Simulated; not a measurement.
# SiO2 (P4_32_12): the gap under strain at three levels

Wanted: gap changes of SiO2 (P4_32_12) under several strains (per length; ions relaxed at each).

Program: an electronic-structure code. Level of theory: a semilocal functional, HSE06 and G0W0, plane waves, PAW. Results are calculated unless marked as measured.

**1. Starting point**

The structure is tetragonal, space group P4_32_12 (No. 96). Conventional cell: a = 4.933 Å, b = 4.933 Å, c = 6.465 Å, α = 90.00°, β = 90.00°, γ = 90.00°. Nearest to Si lie 4 O at 1.61 Å. O has 2 Si at 1.61 Å nearest. Farther neighbours and most contacts between anions are not listed.

The cell is from the Crystallography Open Database; the positions were relaxed with LDA.

**2. Unstrained: LDA**

This step: DFT, LDA, plane waves, PAW; PAW set soft_1.

Contents of input.yaml:

```yaml
crystal:
  lattice:
    - [4.9329, 0.0, 0.0]
    - [0.0, 4.9329, 0.0]
    - [0.0, 0.0, 6.4645]
  atoms:
    - { symbol: Si, position: [0.8136083997, 0.8136083997, 0.5] }
    - { symbol: Si, position: [0.6863916003, 0.3136083997, 0.25] }
    - { symbol: Si, position: [0.1863916003, 0.1863916003, 0.0] }
    - { symbol: Si, position: [0.3136083997, 0.6863916003, 0.75] }
    - { symbol: O, position: [0.2672894097, 0.3712296189, 0.8040824089] }
    - { symbol: O, position: [0.1287703811, 0.7672894097, 0.5540824089] }
    - { symbol: O, position: [0.7327105903, 0.6287703811, 0.3040824089] }
    - { symbol: O, position: [0.8712296189, 0.2327105903, 0.0540824089] }
    - { symbol: O, position: [0.7672894097, 0.1287703811, 0.4459175911] }
    - { symbol: O, position: [0.6287703811, 0.7327105903, 0.6959175911] }
    - { symbol: O, position: [0.2327105903, 0.8712296189, 0.9459175911] }
    - { symbol: O, position: [0.3712296189, 0.2672894097, 0.1959175911] }
kpoints:
  mp_grid: { grid: [6, 6, 4] }
  band_path:
    path:
      - [0.0, 0.0, 0.0]
      - [0.0, 0.5, 0.0]
      - [0.5, 0.5, 0.0]
      - [0.0, 0.0, 0.5]
      - [0.0, 0.5, 0.5]
      - [0.5, 0.5, 0.5]
    npoints: 1
hamiltonian:
  xc: lda
  pseudopotentials: { kind: paw, paw: { folder: soft_1 }, xc_functional: pbe }
scf:
  occupations: { method: fermi_dirac, width: 0.02 }
  n_extra_bands: 8
output:
  eigenvalues: true
```

On the command line:

```bash
$ dft run input.yaml --threads 4 --pin off --max-ram 138240MiB --backend cuda --events-out ev --progress --plain --runs-dir out --devices 1 --max-vram 26GiB
```

Numbers of over 12 decimals in the logs are rounded to 6 here.

Log:

```text
scf.n_extra_bands = 8 over 32 filled bands (N_el = 64.0): the run solves 40 bands
GPUs: using 1 of 1 available (devices: 1).
Engine: dft, x86_64-unknown-linux-gnu
Pseudopotentials: kind: paw
Pseudopotential: Si, paw, valence charge 4, recommended cutoff 420 eV (normal), soft_1/Si.paw
Pseudopotential: O, paw, valence charge 6, recommended cutoff 420 eV (normal), soft_1/O.paw
Functional definition: SPW92
  exchange = slater_x
  correlation = pw_c
device memory: the entry about to start is reckoned to put 2.5 GiB on a device that reports 45.8 GiB free (of which the cap on the GPU budget leaves the run 26.0 GiB)
GPU FFT provider: cuFFT
GPU libraries: cuBLAS 13.8.2, cuFFT 12.4.0, cuSOLVER 12.3.4
Crystal: 12 atoms, lattice volume = 157.304 Å³
Basis set: ecut = 420 eV, 3097 PW (Γ)
Bands: 40, of which v1, the nominal top of the filled ones, is band 32 counted from 1 (31 counted from 0)
Symmetry: 8 space group operations
Space group: P43212 (ITA 96), of the structure as read, at distance tolerance 5.4e-5 Å
k-points: 30 of 144 (time reversal used)
Non-local potential: Si, projectors of the file, l = 0: 2, l = 1: 2, l = 2: 1
Non-local potential: O, projectors of the file, l = 0: 2, l = 1: 2, l = 2: 1
PAW form: soft (Blöchl's): semilocal exchange-correlation on the pseudo side does not see the compensation charge
PAW frozen core: Si, regenerated for the run's functional, and the local potential with it (the file was generated under x = pbe(κ = 0.804, μ = 0.219515), c = pbe(β = 0.066725))
PAW frozen core: O, regenerated for the run's functional, and the local potential with it (the file was generated under x = pbe(κ = 0.804, μ = 0.219515), c = pbe(β = 0.066725))
PAW one-centre angular grid: Si, 110 points (default); XC on 64 Gauss nodes
PAW one-centre angular grid: O, 110 points (default); XC on 64 Gauss nodes
Initial density: superposition of atomic densities (chi_scale 0.1, normalization cell, long waves kept (reshape's long-wave potential 0.00 eV rms))
Initial wavefunctions: pseudopotential atomic-orbital guess
GPU buffer pool allocated for 58320 grid points (all kernels)
GPU transforms: local potential and band sums: pruned to the plane-wave sphere, on 36×36×45
Functional: x = slater, c = lda
SCF iter   1: F=—  HF=-6897.091131 eV  |F-HF|=—  |Δ(HF+E_count)|=         —  Δρ=1.23e-1  dr2=2.13e1  ethr=3.10e-3  ⟨swp⟩=8.3  Hψ=6072  notcnv=0
preconditioner: auto → Resta (q_TF=auto, 2.349 Å⁻¹)  ε∞=2.9  [insulator: Δε(μ)=7.115 eV  Ē_g=17.328 eV  σ=0.020 eV  W_gap=1.00  n_scr=36 (ndim 8)  ℏωp=23.7 eV  f_vac=0.043  D(μ)=0.00/eV (n_scr^D=0)  ε∞_Penn≈2.9]
SCF iter   2: F=—  HF=-6891.059251 eV  |F-HF|=—  |Δ(HF+E_count)|=    6.03e0  Δρ=4.22e-2  dr2=1.20e0  ethr=3.10e-3  ⟨swp⟩=3.8  Hψ=3377  notcnv=0  defer=120
SCF iter   3: F=—  HF=-6890.798168 eV  |F-HF|=—  |Δ(HF+E_count)|=   2.61e-1  Δρ=2.01e-2  dr2=3.63e-1  ethr=1.88e-3  ⟨swp⟩=2.0  Hψ=1197  notcnv=0  defer=120
SCF iter   4: F=—  HF=-6890.715504 eV  |F-HF|=—  |Δ(HF+E_count)|=   8.27e-2  Δρ=1.47e-3  dr2=2.78e-3  ethr=5.67e-4  ⟨swp⟩=3.7  Hψ=2164  notcnv=0  defer=120
SCF iter   5: F=—  HF=-6890.716941 eV  |F-HF|=—  |Δ(HF+E_count)|=   1.44e-3  Δρ=2.62e-4  dr2=7.63e-5  ethr=4.35e-6  ⟨swp⟩=2.4  Hψ=2257  notcnv=0  defer=121
SCF iter   6: F=—  HF=-6890.717189 eV  |F-HF|=—  |Δ(HF+E_count)|=   2.48e-4  Δρ=5.33e-5  dr2=3.78e-6  ethr=1.19e-7  ⟨swp⟩=2.7  Hψ=2349  notcnv=0  defer=120
SCF iter   7: F=-6890.717192 eV  HF=-6890.717192 eV  |F-HF|=2.89e-8  |Δ(HF+E_count)|=   2.52e-6  Δρ=8.93e-6  dr2=9.50e-8  ethr=1.56e-10  ⟨swp⟩=12.5  Hψ=6800  notcnv=0
SCF 1 converged in 7 iterations: F = -6890.717192 eV  dr2 = 9.50e-8
[...]
concurrent solve slots: 3 of 4 are kept, ahead of what memory takes: no pass of the eigensolver takes more rounds on 3
device memory: the entry about to start is reckoned to put 2.1 GiB on a device that reports 45.7 GiB free (of which the cap on the GPU budget leaves the run 26.0 GiB)
NSCF: frozen V_eff on 6 k-points
SCF converged after 7 iterations
Free energy (F): -6890.717192 eV
Harris-Foulkes:  -6890.717192 eV  (|F-HF|=2.89e-8)
Internal energy: -6890.717192 eV  (E = F + TS)
E sigma→0 (E₀):  -6890.717192 eV
Fermi energy:    4.650437 eV
--- Per-component energies (eV) ---
  E_band       = -323.570325
  E_kinetic    = 1548.550799
  E_local      = -4114.193956  (includes V_loc(G=0)·N_el)
  E_nonlocal   = 529.566310
  E_hartree    = 1505.588339
  E_xc         = -791.116596
  E_vxc        = -921.729613  (∫ρ·V_xc dr)
  E_paw        = -3164.787234  (= ΣΔE_a)
  E_vpaw       = -376.932700  (= ΣTr[D̂ρ^β])
  E_aug_tail   = 0.006851  (compensation charges beyond the density's cutoff)
  E_ewald      = -2405.444400
  E_core_change = 1.112695  (= ΣΔE_core)
  E_smearing   = -0.000000  (= −TS)
  E_closure    = 0.000000  (closes the sum)
  Σ components = -6890.717192   (vs F -6890.717192, Δ=0.00e0)
--- Band table (eV; the first three rows and the last of 30) ---
  k-point 0: bands = [... 28 lower, 0.9912, 1.4014, 1.4014, 1.8595, 7.4397, 10.5130, 10.5130, 11.1729, ... 4 higher]
  k-point 1: bands = [... 28 lower, 1.0250, 1.1380, 1.3742, 1.7347, 7.8473, 9.9653, 10.6869, 11.1461, ... 4 higher]
  k-point 2: bands = [... 28 lower, 1.1289, 1.1289, 1.4198, 1.4198, 8.8482, 8.8482, 10.9041, 10.9041, ... 4 higher]
  k-point 29: bands = [... 28 lower, 1.3210, 1.3210, 1.3210, 1.3210, 10.8503, 10.8503, 10.8503, 10.8503, ... 4 higher]
```

The job ended after 6.3 s (1 × NVIDIA H100 80GB HBM3 (shared by 3 runs) with 4 threads of AMD EPYC 7R13 (Zen 3), shared host; peak memory 0.86 GiB).

Numbers from this step:

```
gap                  : 5.580 eV
valence top at       : Γ
conduction bottom at : Γ
least direct gap     : 5.580 eV
```

The gap is direct, at Γ.

**3. Unstrained: G0W0**

Now the one-shot GW correction: screening in the RPA, then the self-energy of the levels asked for. This step takes PAW set soft_1 files.

This step: G0W0 on LDA, plane waves, PAW; PAW set soft_1.

input.yaml, as its differences from that of step 2:

```diff
@@ -19,12 +19,3 @@
 kpoints:
-  mp_grid: { grid: [6, 6, 4] }
-  band_path:
-    path:
-      - [0.0, 0.0, 0.0]
-      - [0.0, 0.5, 0.0]
-      - [0.5, 0.5, 0.0]
-      - [0.0, 0.0, 0.5]
-      - [0.0, 0.5, 0.5]
-      - [0.5, 0.5, 0.5]
-    npoints: 1
+  mp_grid: { grid: [4, 4, 2] }
 hamiltonian:
@@ -33,5 +24,8 @@
 scf:
-  occupations: { method: fermi_dirac, width: 0.02 }
-  n_extra_bands: 8
-output:
-  eigenvalues: true
+  occupations: { method: fixed }
+gw:
+  n_empty_bands: 591
+  ecut_chi: 140
+  qp_bands: [v4, c4]
+  qp_kpoints: band_edges
+  screening: { model: contour_deformation }
```

Log:

```text
GPUs: using 1 of 1 available (devices: 1).
[...]
GPU FFT provider: cuFFT
GPU libraries: cuBLAS 13.8.2, cuFFT 12.4.0, cuSOLVER 12.3.4
Crystal: 12 atoms, lattice volume = 157.304 Å³
Basis set: ecut = 420 eV, 3097 PW (Γ)
Bands: 44, of which v1, the nominal top of the filled ones, is band 32 counted from 1 (31 counted from 0)
Symmetry: 8 space group operations
[...]
k-points: 12 of 32
[...]
GPU buffer pool allocated for 58320 grid points (all kernels)
[...]
SCF iter   1: F=—  HF=-6897.094141 eV  |F-HF|=—  |Δ(HF+E_count)|=         —  Δρ=1.23e-1  dr2=2.12e1  ethr=3.10e-3  ⟨swp⟩=4.8  Hψ=2154  notcnv=0  defer=103
[...]
SCF iter   7: F=-6890.717341 eV  HF=-6890.717341 eV  |F-HF|=4.92e-8  |Δ(HF+E_count)|=   1.89e-6  Δρ=6.86e-6  dr2=9.31e-8  ethr=1.56e-10  ⟨swp⟩=12.8  Hψ=3225  notcnv=0
SCF 1 converged in 7 iterations: F = -6890.717341 eV  dr2 = 9.31e-8
[...]
NSCF: frozen V_eff on 12 k-points
[...]
G₀W₀ screening: q 1/12
[... further progress lines ...]
SCF converged after 7 iterations
Free energy (F): -6890.717341 eV
[...]
Internal energy: -6890.717341 eV  (E = F + TS)
E sigma→0 (E₀):  -6890.717341 eV
Fermi energy:    1.859625 eV
[...]
--- Band table (eV; the first three rows and the last of 12) ---
  k-point 0: bands = [... 28 lower, 0.9913, 1.4016, 1.4016, 1.8596, 7.4398, 10.5131, 10.5131, 11.1729, ... 8 higher]
  k-point 1: bands = [... 28 lower, 1.1291, 1.1291, 1.4199, 1.4199, 8.8483, 8.8483, 10.9041, 10.9041, ... 8 higher]
  k-point 2: bands = [... 28 lower, 0.8999, 1.2959, 1.3309, 1.6858, 8.1138, 10.6534, 10.6607, 10.9288, ... 8 higher]
  k-point 11: bands = [... 28 lower, 1.3211, 1.3211, 1.3211, 1.3211, 10.8504, 10.8504, 10.8504, 10.8504, ... 8 higher]
--- G₀W₀: contour deformation, 6 samples at zero and on the imaginary axis and 2 off it, 32 q-points, 591 empty bands' worth ---
  eigenvalues of the whole cell's RPA ε∞ on this k-mesh (on a slab, of 1 + 4πα/V) = 2.2959, 2.3512, 2.3512; static W/v taken at q = 0 is 0.430341
  bands read: the sum over 623 bands ends inside a degenerate multiplet in 10 slots, whose members it reads at an even weight; the widest, k=11: bands 621 to 624 (counted from 1) at 3/4 each
  gw.qp_kpoints: band_edges: 11 of 12 stored k-points solved, in 1 pass; an edge of the gap read off the rows below is read off those points alone
    valence top: of the k-points left out ik 8 came nearest to being solved in a further pass, in band 32 (counted from 1, as in the quasiparticle table): it holds the edge there only if its correction is more favourable than any solved in that band by at least 0.542 eV; those differ by 0.066 eV
    conduction bottom: of the k-points left out ik 8 came nearest to being solved in a further pass, in band 33 (counted from 1, as in the quasiparticle table): it holds the edge there only if its correction is more favourable than any solved in that band by at least 2.449 eV; those differ by 0.394 eV
    ik  band        ε_KS         Σx   Σc(E_QP)       V_xc       Z   E_QP_lin       E_QP  E_QP is
     0    29      0.9913   -26.4834     4.1551   -20.6158  0.8030    -0.7462    -0.7211  root
     0    30      1.4016   -26.7964     4.1683   -20.9520  0.8028    -0.2980    -0.2744  root
     0    31      1.4016   -26.7964     4.1683   -20.9520  0.8028    -0.2980    -0.2744  root
     0    32      1.8596   -26.7647     4.1073   -21.0259  0.8040     0.2064     0.2281  root
     0    33      7.4398    -7.5144    -3.4379   -12.4571  0.8660     8.9562     8.9446  root
     0    34     10.5131    -6.2603    -4.0553   -12.1660  0.8588    12.3853    12.3635  root
     0    35     10.5131    -6.2603    -4.0553   -12.1660  0.8588    12.3853    12.3635  root
     0    36     11.1729    -6.2197    -4.1180   -12.2670  0.8585    13.1264    13.1021  root
[...]
11    33     10.8504    -7.8333    -3.9222   -13.6543  0.8505    12.7735    12.7492  root
    11    34     10.8504    -7.8333    -3.9222   -13.6543  0.8505    12.7735    12.7492  root
    11    35     10.8504    -7.8333    -3.9222   -13.6543  0.8505    12.7735    12.7492  root
    11    36     10.8504    -7.8333    -3.9222   -13.6543  0.8505    12.7735    12.7492  root
```

It took 37 s on 1 × NVIDIA H100 80GB HBM3 (shared by 3 runs) with 4 threads; peak memory 2.2 GiB.

This step gave:

```yaml
bands_summed: 623
rpa_eps_infinity_on_this_mesh_eigenvalues: 2.296, 2.351, 2.351
plane_waves_in_the_screening_matrix: 609
q_points_in_the_mesh: 32
g0w0_gap_on_the_mesh: 8.717 eV
k_of_the_valence_top: 0, 0, 0
k_of_the_conduction_bottom: 0, 0, 0
starting_gap_on_the_mesh: 5.580 eV
z_at_the_valence_top: 0.8040
z_at_the_conduction_bottom: 0.8660
least_direct_g0w0_gap_on_the_computed_points: 8.717 eV
```

The gap on the mesh goes from 5.58 eV to 8.72 eV, a correction of +3.14 eV. Between the two edge states, bare exchange in place of the xc potential would open the gap by 10.68 eV, and correlation takes back 7.55 eV.

**4. Unstrained: HSE06**

HSE06 mixes in a quarter of exact exchange at short range. Exchange couples all pairs of k points, which makes a full band path dear, so levels are read on the mesh and at chosen points.

This step: DFT, HSE06, plane waves, PAW; PAW set soft_1.

input.yaml, as its differences from that of step 3:

```diff
@@ -20,12 +20,22 @@
   mp_grid: { grid: [4, 4, 2] }
+  band_path:
+    path:
+      - [0.0, 0.0, 0.0]
+      - [0.0, 0.5, 0.0]
+      - [0.5, 0.5, 0.0]
+      - [0.0, 0.0, 0.5]
+      - [0.0, 0.5, 0.5]
+      - [0.5, 0.5, 0.5]
+    npoints: 1
 hamiltonian:
-  xc: lda
-  pseudopotentials: { kind: paw, paw: { folder: soft_1 }, xc_functional: pbe }
+  xc: hse06
+  pseudopotentials: { kind: paw, paw: { folder: soft_1 } }
 scf:
   occupations: { method: fixed }
-gw:
-  n_empty_bands: 591
-  ecut_chi: 140
-  qp_bands: [v4, c4]
-  qp_kpoints: band_edges
-  screening: { model: contour_deformation }
+  n_extra_bands: 8
+output:
+  eigenvalues: true
+  write_density: true
+  write_potential: true
+  elf: true
+  volumetric_format: npy
```

Log:

```text
[...]
GPUs: using 1 of 1 available (devices: 1).
[...]
davidson cushion auto → on  (no smearing: the cushion is to keep the highest requested band from converging to the state above it; pin scf.eigensolver.cushion to override)
[...]
GPU FFT provider: cuFFT
GPU libraries: cuBLAS 13.8.2, cuFFT 12.4.0, cuSOLVER 12.3.4
Crystal: 12 atoms, lattice volume = 157.304 Å³
Basis set: ecut = 420 eV, 3097 PW (Γ)
Bands: 40, of which v1, the nominal top of the filled ones, is band 32 counted from 1 (31 counted from 0)
Symmetry: 8 space group operations
[...]
k-points: 12 of 32
[...]
GPU buffer pool allocated for 58320 grid points (all kernels)
[...]
SCF iter   1: F=—  HF=-7102.824872 eV  |F-HF|=—  |Δ(HF+E_count)|=         —  Δρ=1.33e-1  dr2=2.47e1  ethr=1.00e-1  ⟨swp⟩=4.6  Hψ=1775  notcnv=0
[...]
SCF iter   4: F=—  HF=-7096.115153 eV  |F-HF|=—  |Δ(HF+E_count)|=   5.24e-2  Δρ=3.01e-3  dr2=1.42e-2  ethr=1.88e-5  ⟨swp⟩=4.5  Hψ=2686  notcnv=0
eigensolver tolerance schedule calibrated: the retry pair's looser diagonalisation under-reported the residual by θ = 0.15 (0.11/decade); ethr = c·dr2/N_el runs at the constant in force after the calibration composes with the one it found (an armed cap, an earlier calibration), c = 8.7e-2
SCF iter   5: F=-7096.109165 eV  HF=-7096.110464 eV  |F-HF|=1.30e-3  |Δ(HF+E_count)|=   4.69e-3  Δρ=1.16e-3  dr2=2.02e-3  ethr=1.88e-5  ⟨swp⟩=3.0  Hψ=1121  notcnv=0
SCF 1 stopped early in 5 iterations: F = -7096.109165 eV  dr2 = 2.02e-3
[...]
GPU FFT provider: cuFFT
GPU libraries: cuBLAS 13.8.2, cuFFT 12.4.0, cuSOLVER 12.3.4
[...]
GPU buffer pool allocated for 58320 grid points (all kernels)
[...]
Exchange kernel: α = 0.2500, screened, ω = 0.2079 Å⁻¹, Wigner–Seitz truncation, v(0) = 1029.6192 eV·Å³, q-mesh 4×4×2, nearest image of the exchange supercell L = 12.93 Å, pair-density grid 24×24×32, without the augmentation charges, whose exchange is taken in its separable form by FFT convolution over the k-point mesh (sized by the pseudopotential files, 36×36×45 at the most), smooth part of the exact exchange by density-matrix convolution in up to 2.38 GiB of GPU memory as planned if the GPU has room (build and FFT work areas not counted)
Frozen-core exchange: fock
SCF iter   1: F=—  HF=-7097.573037 eV  |F-HF|=—  |Δ(HF+E_count)|=         —  Δρ=6.96e-3  dr2=6.59e-2  ethr=3.16e-5  ⟨swp⟩=7.5  Hψ=2276  notcnv=0
[...]
SCF iter   6: F=-7097.567877 eV  HF=-7097.567878 eV  |F-HF|=2.65e-7  |Δ(HF+E_count)|=   1.45e-5  Δρ=1.65e-5  dr2=8.57e-7  ethr=4.99e-8  ⟨swp⟩=3.8  Hψ=1454  notcnv=0
SCF 2 stopped early in 6 iterations: F = -7097.567877 eV  dr2 = 8.57e-7
[...]
hybrid outer 1: dexx = +2.235e-2 eV, tail = 3.81e-5 eV
GPU FFT provider: cuFFT
GPU libraries: cuBLAS 13.8.2, cuFFT 12.4.0, cuSOLVER 12.3.4
GPU buffer pool allocated for 58320 grid points (all kernels)
[...]
Frozen-core exchange: fock
SCF iter   1: F=—  HF=-7097.568077 eV  |F-HF|=—  |Δ(HF+E_count)|=         —  Δρ=4.79e-5  dr2=1.06e-6  ethr=2.97e-7  ⟨swp⟩=3.9  Hψ=1179  notcnv=0
[...]
SCF iter   3: F=-7097.568078 eV  HF=-7097.568078 eV  |F-HF|=1.87e-8  |Δ(HF+E_count)|=   1.72e-8  Δρ=5.69e-6  dr2=3.41e-8  ethr=3.03e-11  ⟨swp⟩=2.7  Hψ=2604  notcnv=0
SCF 3 converged in 3 iterations: F = -7097.568078 eV  dr2 = 3.41e-8
[...]
hybrid outer 2: dexx = +3.300e-7 eV, tail = 8.61e-8 eV, Δε = 7.94e-4 eV (about 4.59e-5 eV left of the loop's levels)
[...]
hybrid SCF converged: 2 outer / 9 inner (+5 warm-up), last move |dexx| = 3.30e-7 eV, tail = 8.61e-8 eV
Stability not checked: this state was not tested for a lower state beside it, because the functional holds exact exchange (a hybrid, or Hartree-Fock), whose exchange loop this test does not read (fock_operator; see scf.lower_state_search)
Free energy (F): -7097.568078 eV
Frozen-core exchange: fock
[...]
Internal energy: -7097.568078 eV  (E = F + TS)
E sigma→0 (E₀):  -7097.568078 eV
Fermi energy:    0.857831 eV
[...]
--- Band table (eV; the first three rows and the last of 12) ---
  k-point 0: bands = [... 28 lower, -0.0358, 0.3764, 0.3764, 0.8578, 8.5086, 11.7587, 11.7587, 12.4707, ... 4 higher]
  k-point 1: bands = [... 28 lower, 0.1024, 0.1024, 0.3992, 0.3992, 9.9726, 9.9726, 12.1754, 12.1754, ... 4 higher]
  k-point 2: bands = [... 28 lower, -0.1395, 0.2692, 0.3045, 0.6807, 9.2035, 11.9005, 11.9021, 12.2136, ... 4 higher]
  k-point 11: bands = [... 28 lower, 0.2989, 0.2989, 0.2989, 0.2989, 12.1074, 12.1074, 12.1074, 12.1074, ... 4 higher]
```

Elapsed: 24 s, on 1 × NVIDIA H100 80GB HBM3 (shared by 3 runs) with 4 threads; peak memory 1.3 GiB.

This step gave:

```yaml
gap: 7.651 eV
valence_top_at: Γ
conduction_bottom_at: Γ
least_direct_gap: 7.651 eV
exact_exchange_fraction: 0.25
```

The gap stands +2.07 eV against LDA.

(Continued in part 2 of 4.)

[Paths, hosts, dates, memory and timing lines, banners, echoed tables and standing remarks are left out of the program output.]

[Logs are printed without paths, hosts, clocks, repeated set-up lines and the standing remarks that a program may print on its own settings, such as how far it seeks lower states.]

[Runs of the session that timed out or met a known fault of the program may be left out.]

[Cells called generated may have been cut or substituted from an entry of the Crystallography Open Database or the Materials Project.]

[Hosts, paths, dates, database ids (printed as entryN), source tags and the programs' standing remarks are cut or masked in the printed files.]
